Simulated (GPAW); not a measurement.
# Screening of a field by 1T-SbSI monolayer, part 2 of 2

How does 1T-SbSI monolayer screen a perpendicular field?

GPAW 26.7.0; GPAW, PAW setups; layer in a repeated cell with vacuum, relaxation of atoms and in-plane cell (the session's first sound run).

So far, dipole along the normal (e·Å): step 2 (relaxation) -0.0482; step 3 (the slab's potential) -0.0328; step 4 (field on) -0.120.

## (5) In a field

Level of this step: GPAW, PAW setups; slab in vacuum (GPAW).

The input, run.py:

```python
import json
import numpy as np
from ase import Atoms
from gpaw import GPAW, PW
from gpaw.external import ConstantElectricField

slab = Atoms(
    ['I', 'Sb', 'S'],
    positions=[
        [2.04192, 1.17891, 7.00000],
        [0.00000, 0.00000, 9.13938],
        [0.00000, 2.35781, 10.44610]],
    cell=[[4.08384, -0.0, 0.0], [-2.04192, 3.53672, 0.0], [0.0, 0.0, 17.4461]],
    pbc=[True, True, False])

slab.calc = GPAW(mode=PW(400), xc='PBE', kpts={'size': (9, 9, 1), 'gamma': True},
                 occupations={'name': 'fermi-dirac', 'width': 0.05}, nbands='160%',
                 convergence={'density': 1e-05}, maxiter=200,
                 poissonsolver={'dipolelayer': 'xy'},
                 external=ConstantElectricField(-0.1, [0, 0, 1]),
                 symmetry={'tolerance': 1e-3}, txt='slab.txt')
result = {}
energy = slab.get_potential_energy()
fermi = slab.calc.get_fermi_level()
v = slab.calc.get_electrostatic_potential().mean((0, 1)) - fermi
n = slab.calc.get_pseudo_density().mean((0, 1))
L = slab.cell[2, 2]
z = np.arange(len(v)) * L / len(v)
low, high = slab.positions[:, 2].min(), slab.positions[:, 2].max()
below, above = np.interp([low - 4.8, high + 4.8], z, v)
slopes = [np.interp(x, z, np.gradient(v, z)) for x in (low - 4.8, high + 4.8)]
eps = np.array([[slab.calc.get_eigenvalues(k, s) for k in range(len(slab.calc.get_ibz_k_points()))]
                for s in range(slab.calc.get_number_of_spins())]) - fermi
top, bottom = eps[eps < 0].max(), eps[eps > 0].min()
dipole = slab.get_dipole_moment()[2]
print(f'energy {energy:.4f} eV, Fermi level {fermi:.4f} eV, dipole {dipole:.5f} e A')
print(f'potential 4.8 A off the faces, from the Fermi level: lower {below:.4f} eV, upper {above:.4f} eV')
print(f'slope of the potential there: lower {slopes[0]:.5f}, upper {slopes[1]:.5f} eV/A')
print(f'nearest levels on the mesh: {top:.4f} and {bottom:.4f} eV')
print('magnetic moment', round(slab.get_magnetic_moment(), 3))
result.update(energy=energy, fermi=fermi, dipole=dipole, below=below, above=above, slopes=slopes, edges=[top, bottom],
              z=z.tolist(), v=v.tolist(), n=n.tolist(), positions=slab.positions.tolist(),
              forces=slab.get_forces(apply_constraint=False).tolist(), moments=slab.get_magnetic_moments().tolist())
json.dump(result, open('result.json', 'w'))
```

Command:

```console
$ OMP_NUM_THREADS=1 OPENBLAS_NUM_THREADS=1 python run.py
```

What it wrote:

```text
energy -10.6687 eV, Fermi level -1.3833 eV, dipole -0.07627 e A
potential 4.8 A off the faces, from the Fermi level: lower 4.6024 eV, upper 5.5581 eV
slope of the potential there: lower -0.00015, upper 0.00011 eV/A
nearest levels on the mesh: -0.8370 and 0.7430 eV
magnetic moment 0.0
```

Run time: 40 s. Hardware: 1 thread of Intel Xeon Platinum 8375C at 2.90GHz (Ice Lake), shared host; peak memory 0.3 GiB.

This step gave:

* dipole along the normal: -0.07627 e·Å
* levels nearest the Fermi level on the mesh: -0.8370, 0.7430 eV from the Fermi level
* potential below the slab, the applied field's own ramp left out: 4.602 eV from the Fermi level
* potential above the slab, the applied field's own ramp left out: 5.558 eV from the Fermi level

Table of electrostatic potential energy of an electron (without an applied field's), less the Fermi level, planar mean by z:

```
z (Å)  electrostatic potential energy of an electron (without an applied field's), less the Fermi level, planar mean (eV)
    0                                                                                                                5.08
    1                                                                                                                4.60
    2                                                                                                                4.60
    3                                                                                                                4.60
    4                                                                                                                4.60
    5                                                                                                                4.47
    6                                                                                                                1.89
    7                                                                                                               -15.1
    8                                                                                                              -0.594
    9                                                                                                               -13.4
   10                                                                                                               -6.70
   11                                                                                                              -0.193
   12                                                                                                                5.27
   13                                                                                                                5.54
   14                                                                                                                5.56
   15                                                                                                                5.56
   16                                                                                                                5.56
   17                                                                                                                5.56
```

The dipole is now -0.0763 e Å, against -0.033 in the run without a field.

## (6) Field on

run.py, as its differences from that of step 5:

```diff
@@ -19,3 +19,3 @@
                  poissonsolver={'dipolelayer': 'xy'},
-                 external=ConstantElectricField(-0.1, [0, 0, 1]),
+                 external=ConstantElectricField(-0.05, [0, 0, 1]),
                  symmetry={'tolerance': 1e-3}, txt='slab.txt')
```

What it wrote:

```text
energy -10.6654 eV, Fermi level -1.3872 eV, dipole -0.05449 e A
potential 4.8 A off the faces, from the Fermi level: lower 4.7446 eV, upper 5.4274 eV
slope of the potential there: lower -0.00015, upper 0.00010 eV/A
nearest levels on the mesh: -0.8351 and 0.7408 eV
magnetic moment 0.0
```

Run time: 44 s. Hardware: 1 thread; peak memory 0.3 GiB.

## (7) In a field

run.py, as its differences from that of step 6:

```diff
@@ -19,3 +19,3 @@
                  poissonsolver={'dipolelayer': 'xy'},
-                 external=ConstantElectricField(-0.05, [0, 0, 1]),
+                 external=ConstantElectricField(0.05, [0, 0, 1]),
                  symmetry={'tolerance': 1e-3}, txt='slab.txt')
```

What it wrote:

```text
energy -10.6621 eV, Fermi level -1.3957 eV, dipole -0.01093 e A
potential 4.8 A off the faces, from the Fermi level: lower 5.0302 eV, upper 5.1673 eV
slope of the potential there: lower -0.00017, upper 0.00009 eV/A
nearest levels on the mesh: -0.8311 and 0.7367 eV
magnetic moment 0.0
```

The job ended after 40 s (1 thread; peak memory 0.3 GiB).

The electrostatic potential energy of an electron (without an applied field's), less the Fermi level, planar mean by z:

z (Å), electrostatic potential energy of an electron (without an applied field's), less the Fermi level, planar mean (eV) and a bar from the least value:
```
      0.0        5.1 ##############################
      0.5        5.0 ##############################
      1.0        5.0 ##############################
      1.5        5.0 ##############################
      2.0        5.0 ##############################
      2.5        5.0 ##############################
      3.0        5.0 ##############################
      3.5        5.0 ##############################
      4.0        5.0 ##############################
      4.5        5.0 ##############################
      5.0        4.9 ##############################
      5.5        4.4 #############################
      6.0        2.3 ##########################
      6.5       -5.4 ##############
      7.0      -14.9 
      7.5       -6.3 #############
      8.0       -0.5 ######################
      8.5       -4.1 ################
      9.0      -13.5 ##
      9.5      -10.5 #######
     10.0       -6.9 ############
     10.5      -10.6 ######
     11.0       -0.5 ######################
     11.5        3.9 ############################
     12.0        4.9 ##############################
     12.5        5.1 ##############################
     13.0        5.2 ##############################
     13.5        5.2 ##############################
     14.0        5.2 ##############################
     14.5        5.2 ##############################
     15.0        5.2 ##############################
     15.5        5.2 ##############################
     16.0        5.2 ##############################
     16.5        5.2 ##############################
     17.0        5.2 ##############################
```

## (8) Field on

run.py, as its differences from that of step 7:

```diff
@@ -19,3 +19,3 @@
                  poissonsolver={'dipolelayer': 'xy'},
-                 external=ConstantElectricField(0.05, [0, 0, 1]),
+                 external=ConstantElectricField(0.1, [0, 0, 1]),
                  symmetry={'tolerance': 1e-3}, txt='slab.txt')
```

What it wrote:

```text
energy -10.6621 eV, Fermi level -1.4000 eV, dipole 0.01084 e A
potential 4.8 A off the faces, from the Fermi level: lower 5.1732 eV, upper 5.0375 eV
slope of the potential there: lower -0.00018, upper 0.00009 eV/A
nearest levels on the mesh: -0.8293 and 0.7342 eV
magnetic moment 0.0
```

Elapsed: 39 s, on 1 thread; peak memory 0.3 GiB.

The dipole is now 0.0108 e Å, against -0.033 in the run without a field.

## (9) In a field

run.py, as its differences from that of step 8:

```diff
@@ -19,3 +19,3 @@
                  poissonsolver={'dipolelayer': 'xy'},
-                 external=ConstantElectricField(0.1, [0, 0, 1]),
+                 external=ConstantElectricField(0.2, [0, 0, 1]),
                  symmetry={'tolerance': 1e-3}, txt='slab.txt')
```

What it wrote:

```text
energy -10.6654 eV, Fermi level -1.4100 eV, dipole 0.05441 e A
potential 4.8 A off the faces, from the Fermi level: lower 5.4610 eV, upper 4.7795 eV
slope of the potential there: lower -0.00021, upper 0.00008 eV/A
nearest levels on the mesh: -0.8249 and 0.7300 eV
magnetic moment 0.0
```

The job ended after 38 s (1 thread; peak memory 0.3 GiB).

Table of electrostatic potential energy of an electron (without an applied field's), less the Fermi level, planar mean by z:

```
z (Å)  electrostatic potential energy of an electron (without an applied field's), less the Fermi level, planar mean (eV)
  0.0                                                                                                                5.12
  0.5                                                                                                                5.46
  1.0                                                                                                                5.46
  1.5                                                                                                                5.46
  2.0                                                                                                                5.46
  2.5                                                                                                                5.46
  3.0                                                                                                                5.46
  3.5                                                                                                                5.46
  4.0                                                                                                                5.45
  4.5                                                                                                                5.43
  5.0                                                                                                                5.31
  5.5                                                                                                                4.81
  6.0                                                                                                                2.64
  6.5                                                                                                               -5.13
  7.0                                                                                                               -14.6
  7.5                                                                                                               -6.09
  8.0                                                                                                              -0.389
  8.5                                                                                                               -4.03
  9.0                                                                                                               -13.5
  9.5                                                                                                               -10.6
 10.0                                                                                                               -7.08
 10.5                                                                                                               -10.9
 11.0                                                                                                              -0.821
 11.5                                                                                                                3.53
 12.0                                                                                                                4.52
 12.5                                                                                                                4.72
 13.0                                                                                                                4.77
 13.5                                                                                                                4.78
 14.0                                                                                                                4.78
 14.5                                                                                                                4.78
 15.0                                                                                                                4.78
 15.5                                                                                                                4.78
 16.0                                                                                                                4.78
 16.5                                                                                                                4.78
 17.0                                                                                                                4.78
```

The dipole is now 0.0544 e Å, against -0.033 in the run without a field.

## (10) Field on

run.py, as its differences from that of step 9:

```diff
@@ -19,3 +19,3 @@
                  poissonsolver={'dipolelayer': 'xy'},
-                 external=ConstantElectricField(0.2, [0, 0, 1]),
+                 external=ConstantElectricField(0.3, [0, 0, 1]),
                  symmetry={'tolerance': 1e-3}, txt='slab.txt')
```

What it wrote:

```text
energy -10.6730 eV, Fermi level -1.4208 eV, dipole 0.09798 e A
potential 4.8 A off the faces, from the Fermi level: lower 5.7501 eV, upper 4.5227 eV
slope of the potential there: lower -0.00024, upper 0.00007 eV/A
nearest levels on the mesh: -0.8205 and 0.7257 eV
magnetic moment 0.0
```

It took 42 s on 1 thread; peak memory 0.3 GiB.

The dipole is now 0.0980 e Å, against -0.033 in the run without a field.

## (11) The series

The members are put on one axis.

This step: induced dipole against applied field (GPAW 26.7.0).

Table of dipole along the normal by field:

```
field (V/Å)  dipole along the normal (e·Å)
     -0.200                         -0.120
     -0.100                        -0.0763
     -0.050                        -0.0545
      0.000                        -0.0328
      0.050                        -0.0109
      0.100                         0.0108
      0.200                         0.0544
      0.300                         0.0980
```

## (12) A changed run

One more run, with changed settings.

This step: GPAW, PAW setups; slab in vacuum (GPAW 26.7.0).

run.py, as its differences from that of step 10:

```diff
@@ -4,3 +4,2 @@
 from gpaw import GPAW, PW
-from gpaw.external import ConstantElectricField
 
@@ -16,6 +15,5 @@
 slab.calc = GPAW(mode=PW(400), xc='PBE', kpts={'size': (9, 9, 1), 'gamma': True},
-                 occupations={'name': 'fermi-dirac', 'width': 0.05}, nbands='160%',
-                 convergence={'density': 1e-05}, maxiter=200,
+                 occupations={'name': 'fermi-dirac', 'width': 0.05}, nbands='100%',
+                 convergence={'density': 1e-05}, maxiter=50,
                  poissonsolver={'dipolelayer': 'xy'},
-                 external=ConstantElectricField(0.3, [0, 0, 1]),
                  symmetry={'tolerance': 1e-3}, txt='slab.txt')
```

What it wrote:

```text
ValueError: zero-size array to reduction operation minimum which has no identity
```

It took 15 s on 1 thread; peak memory 0.19 GiB.

The run ended with an error.

The program's message: “ValueError: zero-size array to reduction operation minimum which has no identity”

The change that led to it: nbands = "100 % of the filled bands".

## (13) Results

```
work function, upper and lower face (Fermi level placed in the gap by the smearing) : 5.297 and 4.887 eV
ionisation energy from the upper face (highest filled level on the mesh)            : 6.13 eV
electron affinity from the upper face (lowest empty Kohn-Sham level on the mesh)    : 4.56 eV
dipole along the normal                                                             : -0.0328 e Å
induced dipole per field                                                            : 0.436 e Å per V/Å
out-of-plane polarisability per area, α/(ε0 A)                                      : 5.46 Å
```

In words: The field induces 0.436 e Å per V/Å, a polarisable thickness α/(ε0 A) of 5.46 Å beside 3.45 Å between the outermost nuclei. A perfect conductor would give the distance between its two image planes; a dielectric of thickness t gives t(1 - 1/ε). The two faces differ by 0.41 eV, the step that the slab's dipole makes (e p/(ε0 A) gives 0.41 eV), so the dipole layer is needed. The levels nearest the Fermi level on the mesh lie 1.57 eV apart, so the slab is gapped there: the smearing puts the Fermi level inside the gap, and from either face the ionisation energy is the work function plus 0.83 eV. Both are Kohn-Sham levels on the mesh, and semilocal gaps are too small, so the affinity tends to come out too large and the ionisation energy too small. The induced dipole is linear in the field over this range. With elements this heavy, spin-orbit coupling can move band edges by tenths of an eV. The relaxation of atoms and cell ran in a fully periodic cell without the dipole layer, so the atoms of this polar layer felt a small spurious field. The layer's cell and atoms come from the relaxation; spin-orbit coupling and temperature are left out.

[Logs are printed without paths, hosts, clocks, repeated set-up lines and the standing remarks that a program may print on its own settings, such as how far it seeks lower states.]

[Hosts, paths, dates, database ids (printed as entryN), source tags and the programs' standing remarks are cut or masked in the printed files.]
